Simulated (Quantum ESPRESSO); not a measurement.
# Band extrema and thermoelectric coefficients of LuSb (invented, zincblende type), part 3 of 6

How do electrons and holes move in LuSb (invented, zincblende type)? Find the band edges, their curvature and the transport coefficients against doping.

Quantum ESPRESSO 7.5; DFT PBEsol, scalar-relativistic, plane waves, PseudoDojo stringent norm-conserving pseudopotentials.

So far, gap on the ground-state mesh (eV): step 2 (a first look on a coarse mesh) 1.33; step 3 (relaxation) 1.45. The relaxed cell has a = 6.748 Å (conventional setting).

**4. Ground state**

The self-consistent density of the unstrained cell, on which its band runs build.

The input, scf.in:

```
&CONTROL
  calculation = 'scf'
  prefix      = 'x'
  outdir      = './tmp'
  pseudo_dir  = './pseudo'
  tprnfor     = .true.
  tstress     = .true.
/
&SYSTEM
  ibrav       = 0
  nat         = 2
  ntyp        = 2
  ecutwfc     = 100.0
  occupations = 'fixed'
  nbnd        = 26
/
&ELECTRONS
  conv_thr         = 1.0d-12
  mixing_beta      = 0.7
  electron_maxstep = 100
/
ATOMIC_SPECIES
 Lu    174.9668  Lu.upf
 Sb    121.7600  Sb.upf
CELL_PARAMETERS angstrom
     0.000000000    3.374070134    3.374070134
     3.374070134    0.000000000    3.374070134
     3.374070134    3.374070134    0.000000000
ATOMIC_POSITIONS crystal
 Lu     0.000000000   0.000000000   0.000000000
 Sb     0.250000000   0.250000000   0.250000000
K_POINTS automatic
 6 6 6 0 0 0
```

On the command line:

```
$ OMP_NUM_THREADS=1 mpirun -n 4 pw.x -nk 4 -in scf.in > scf.out
```

The log of the run:

```text
[banner, memory and clock lines left out]
Program PWSCF v.7.5

     Message from routine setup:
     using ibrav=0 with symmetry is DISCOURAGED, use correct ibrav instead

     G-vector sticks info

     bravais-lattice index     =            0
     lattice parameter (alat)  =       9.0171  a.u.
     unit-cell volume          =     518.4286 (a.u.)^3
     number of atoms/cell      =            2
     number of atomic types    =            2
     number of electrons       =        48.00
     number of Kohn-Sham states=           26
     kinetic-energy cutoff     =     100.0000  Ry
     charge density cutoff     =     400.0000  Ry
     scf convergence threshold =      1.0E-12
     mixing beta               =       0.7000
     number of iterations used =            8  plain     mixing
     Exchange-correlation= PBESOL
                           (   1   4  10   8   0   0   0)

     celldm(1)=   9.017123  celldm(2)=   0.000000  celldm(3)=   0.000000
     celldm(4)=   0.000000  celldm(5)=   0.000000  celldm(6)=   0.000000

     crystal axes: (cart. coord. in units of alat)
               a(1) = (   0.000000   0.707107   0.707107 )
               a(2) = (   0.707107   0.000000   0.707107 )
               a(3) = (   0.707107   0.707107   0.000000 )

     reciprocal axes: (cart. coord. in units 2 pi/alat)
               b(1) = ( -0.707107  0.707107  0.707107 )
               b(2) = (  0.707107 -0.707107  0.707107 )
               b(3) = (  0.707107  0.707107 -0.707107 )

     PseudoPot. # 1 for Lu read from file:
     ./pseudo/Lu.upf
     Pseudo is Norm-conserving + core correction, Zval = 25.0
     Using radial grid of 2008 points,  8 beta functions with:
                l(1) =   0
                l(2) =   0
                l(3) =   1
                l(4) =   1
                l(5) =   2
                l(6) =   2
                l(7) =   3
                l(8) =   3

     PseudoPot. # 2 for Sb read from file:
     ./pseudo/Sb.upf
     Pseudo is Norm-conserving + core correction, Zval = 23.0
     Using radial grid of 1434 points,  6 beta functions with:
                l(1) =   0
                l(2) =   0
                l(3) =   1
                l(4) =   1
                l(5) =   2
                l(6) =   2

     atomic species   valence    mass     pseudopotential
     Lu               25.00   174.96680     Lu( 1.00)
     Sb               23.00   121.76000     Sb( 1.00)

     24 Sym. Ops. (no inversion) found

   Cartesian axes

     site n.     atom                  positions (alat units)
         1        Lu     tau(   1) = (   0.0000000   0.0000000   0.0000000  )
         2        Sb     tau(   2) = (   0.3535534   0.3535534   0.3535534  )

     number of k points=    16
                       cart. coord. in units 2pi/alat
        k(    1) = (   0.0000000   0.0000000   0.0000000), wk =   0.0092593
        k(    2) = (   0.1178511   0.1178511  -0.1178511), wk =   0.0740741
        k(    3) = (   0.2357023   0.2357023  -0.2357023), wk =   0.0740741
        k(    4) = (  -0.3535534  -0.3535534   0.3535534), wk =   0.0370370
        k(    5) = (   0.2357023   0.0000000  -0.0000000), wk =   0.0555556
        k(    6) = (   0.3535534   0.1178511  -0.1178511), wk =   0.2222222
        k(    7) = (  -0.2357023  -0.4714045   0.4714045), wk =   0.2222222
        k(    8) = (  -0.1178511  -0.3535534   0.3535534), wk =   0.2222222
        k(    9) = (   0.0000000  -0.2357023   0.2357023), wk =   0.1111111
        k(   10) = (   0.4714045   0.0000000  -0.0000000), wk =   0.0555556
        k(   11) = (  -0.1178511  -0.5892557   0.5892557), wk =   0.2222222
        k(   12) = (  -0.0000000  -0.4714045   0.4714045), wk =   0.1111111
        k(   13) = (  -0.7071068   0.0000000   0.0000000), wk =   0.0277778
        k(   14) = (  -0.2357023  -0.4714045   0.7071068), wk =   0.2222222
        k(   15) = (  -0.1178511  -0.3535534   0.5892557), wk =   0.2222222
        k(   16) = (  -0.7071068   0.2357023   0.0000000), wk =   0.1111111

     Dense  grid:    70049 G-vectors     FFT dimensions: (  60,  60,  60)

     Initial potential from superposition of free atoms

     starting charge      47.9958, renormalised to      48.0000
     Starting wfcs are   30 randomized atomic wfcs

     per-process dynamical memory:    59.2 Mb

     Self-consistent Calculation

     iteration #  1     ecut=   100.00 Ry     beta= 0.70
     Davidson diagonalization with overlap
     ethr =  1.00E-02,  avg # of iterations =  2.3

     Threshold (ethr) on eigenvalues was too large:
     Diagonalizing with lowered threshold

     Davidson diagonalization with overlap
     ethr =  2.59E-04,  avg # of iterations =  2.6

     total energy              =    -998.45041366 Ry
     estimated scf accuracy    <       0.12070725 Ry

     iteration #  2     ecut=   100.00 Ry     beta= 0.70
     Davidson diagonalization with overlap
     ethr =  2.51E-04,  avg # of iterations =  4.1

     total energy              =    -998.47453775 Ry
     estimated scf accuracy    <       0.04863962 Ry

     iteration #  3     ecut=   100.00 Ry     beta= 0.70
     Davidson diagonalization with overlap
     ethr =  1.01E-04,  avg # of iterations =  3.4

     total energy              =    -998.48790116 Ry
     estimated scf accuracy    <       0.00116492 Ry

     iteration #  4     ecut=   100.00 Ry     beta= 0.70
     Davidson diagonalization with overlap
     ethr =  2.43E-06,  avg # of iterations =  4.6

     total energy              =    -998.48809824 Ry
     estimated scf accuracy    <       0.00011697 Ry

     iteration #  5     ecut=   100.00 Ry     beta= 0.70
     Davidson diagonalization with overlap
     ethr =  2.44E-07,  avg # of iterations =  3.9

     total energy              =    -998.48812614 Ry
     estimated scf accuracy    <       0.00000350 Ry

     iteration #  6     ecut=   100.00 Ry     beta= 0.70
     Davidson diagonalization with overlap
     ethr =  7.30E-09,  avg # of iterations =  3.2

     total energy              =    -998.48812679 Ry
     estimated scf accuracy    <       0.00000040 Ry

     iteration #  7     ecut=   100.00 Ry     beta= 0.70
     Davidson diagonalization with overlap
     ethr =  8.28E-10,  avg # of iterations =  4.1

     total energy              =    -998.48812692 Ry
     estimated scf accuracy    <       0.00000004 Ry

     iteration #  8     ecut=   100.00 Ry     beta= 0.70
     Davidson diagonalization with overlap
     ethr =  8.09E-11,  avg # of iterations =  3.2

     total energy              =    -998.48812693 Ry
     estimated scf accuracy    <          5.8E-10 Ry

     iteration #  9     ecut=   100.00 Ry     beta= 0.70
     Davidson diagonalization with overlap
     ethr =  1.21E-12,  avg # of iterations =  4.5

     total energy              =    -998.48812693 Ry
     estimated scf accuracy    <          8.9E-11 Ry

     iteration # 10     ecut=   100.00 Ry     beta= 0.70
     Davidson diagonalization with overlap
     ethr =  1.86E-13,  avg # of iterations =  2.8

     total energy              =    -998.48812693 Ry
     estimated scf accuracy    <          2.8E-12 Ry

     iteration # 11     ecut=   100.00 Ry     beta= 0.70
     Davidson diagonalization with overlap
     ethr =  1.00E-13,  avg # of iterations =  1.0

     End of self-consistent calculation

          k = 0.0000 0.0000 0.0000 (  8801 PWs)   bands (ev):

  -133.7051 -86.7240 -86.7240 -86.7240 -47.8450 -18.7790 -18.7790 -18.7790
   -18.5937 -18.5937 -18.2968 -18.2968 -18.2968  -0.2787   3.5656   3.5656
     3.5656   3.5925   3.5925   3.5925   3.6167   7.6117   7.6117   7.6117
    10.8191  11.2121

          k = 0.1179 0.1179-0.1179 (  8762 PWs)   bands (ev):

  -133.7051 -86.7240 -86.7240 -86.7240 -47.8450 -18.7732 -18.7732 -18.7536
   -18.5938 -18.5938 -18.3282 -18.3033 -18.3033  -0.1128   3.5666   3.5671
     3.5671   3.5903   3.5903   3.5926   3.6173   7.0089   7.6782   7.6782
    11.0957  11.0957

          k = 0.2357 0.2357-0.2357 (  8766 PWs)   bands (ev):

  -133.7051 -86.7240 -86.7240 -86.7240 -47.8449 -18.7610 -18.7610 -18.6866
   -18.5940 -18.5940 -18.4074 -18.3169 -18.3169   0.2571   3.5698   3.5698
     3.5711   3.5865   3.5865   3.5928   3.6135   6.1904   7.7831   7.7831
    11.1625  11.1625

          k =-0.3536-0.3536 0.3536 (  8754 PWs)   bands (ev):

  -133.7051 -86.7240 -86.7240 -86.7240 -47.8448 -18.7547 -18.7547 -18.6315
   -18.5941 -18.5941 -18.4685 -18.3240 -18.3240   0.4671   3.5708   3.5708
     3.5779   3.5851   3.5851   3.5929   3.6043   5.8557   7.8174   7.8174
    10.8378  11.4676

          k = 0.2357 0.0000-0.0000 (  8772 PWs)   bands (ev):

  -133.7051 -86.7240 -86.7240 -86.7240 -47.8450 -18.7664 -18.7664 -18.7548
   -18.5944 -18.5934 -18.3265 -18.3115 -18.3115  -0.0567   3.5666   3.5678
     3.5678   3.5904   3.5904   3.5907   3.6175   6.8988   7.6854   7.6854
    10.6485  11.3685

          k = 0.3536 0.1179-0.1179 (  8766 PWs)   bands (ev):

  -133.7051 -86.7240 -86.7240 -86.7240 -47.8449 -18.7567 -18.7534 -18.7044
[...]
10.4500  11.4940

          k =-0.2357-0.4714 0.4714 (  8755 PWs)   bands (ev):

[...]
10.5050  11.1628

          k =-0.1179-0.3536 0.3536 (  8758 PWs)   bands (ev):

[...]
10.8195  10.9771

          k = 0.0000-0.2357 0.2357 (  8767 PWs)   bands (ev):

[...]
10.8044  11.2785

          k = 0.4714 0.0000-0.0000 (  8748 PWs)   bands (ev):

[...]
9.7939  11.4094

          k =-0.1179-0.5893 0.5893 (  8751 PWs)   bands (ev):

[...]
9.7564  10.8830

          k =-0.0000-0.4714 0.4714 (  8764 PWs)   bands (ev):

[...]
10.0013  11.1941

          k =-0.7071 0.0000 0.0000 (  8744 PWs)   bands (ev):

[...]
9.4797  10.4629

          k =-0.2357-0.4714 0.7071 (  8740 PWs)   bands (ev):

[...]
-18.5968 -18.5937 -18.4324 -18.3483 -18.3343   0.5200   3.5701   3.5724
     3.5753   3.5843   3.5859   3.5888   3.6074   6.1556   7.3229   7.8907
    10.2323  11.0115

          k =-0.1179-0.3536 0.5893 (  8758 PWs)   bands (ev):

  -133.7051 -86.7240 -86.7240 -86.7240 -47.8448 -18.7389 -18.7301 -18.6243
   -18.5971 -18.5956 -18.4692 -18.3550 -18.3431   0.6659   3.5714   3.5735
     3.5761   3.5842   3.5869   3.5882   3.5993   6.2366   6.9492   7.9026
     9.9901  11.1825

          k =-0.7071 0.2357 0.0000 (  8762 PWs)   bands (ev):

  -133.7051 -86.7240 -86.7240 -86.7240 -47.8448 -18.7304 -18.7229 -18.6132
   -18.6122 -18.5942 -18.4668 -18.3622 -18.3539   0.7372   3.5732   3.5743
     3.5760   3.5830   3.5861   3.5908   3.5933   6.0624   7.2007   7.9032
     9.6770  11.0067

     highest occupied, lowest unoccupied level (ev):     8.0261    9.4797

!    total energy              =    -998.48812693 Ry
     estimated scf accuracy    <          7.9E-14 Ry

     The total energy is the sum of the following terms:
     one-electron contribution =    -771.35857145 Ry
     hartree contribution      =     402.65291423 Ry
     xc contribution           =    -142.55768377 Ry
     ewald contribution        =    -487.22478593 Ry

     convergence has been achieved in  11 iterations

     Forces acting on atoms (cartesian axes, Ry/au):

     atom    1 type  1   force =    -0.00000000   -0.00000000   -0.00000000
     atom    2 type  2   force =    -0.00000000   -0.00000000    0.00000000

     Total force =     0.000000     Total SCF correction =     0.000000

     Computing stress (Cartesian axis) and pressure

          total   stress  (Ry/bohr**3)                   (kbar)     P=       -0.21
  -0.00000141   0.00000000  -0.00000000           -0.21        0.00       -0.00
   0.00000000  -0.00000141  -0.00000000            0.00       -0.21       -0.00
  -0.00000000   0.00000000  -0.00000141           -0.00        0.00       -0.21

     XML data file, charge density, pseudopotentials, collected wavefunctions
```

Elapsed: 26 s, on 4 MPI ranks of Arm Neoverse V1, shared host; peak memory 0.14 GiB; 1.7 min of CPU time.

At this level the gap is 1.45 eV on the k-mesh of the self-consistent run, which can miss the band edges.

(Part 3 of 6 ends here.)

[Launcher and loader lines and one remark on files are left out of these logs.]

[Logs are printed without paths, hosts, clocks, repeated set-up lines and the standing remarks that a program may print on its own settings, such as how far it seeks lower states.]

[Hosts, paths, dates, database ids (printed as entryN), source tags and the programs' standing remarks are cut or masked in the printed files.]
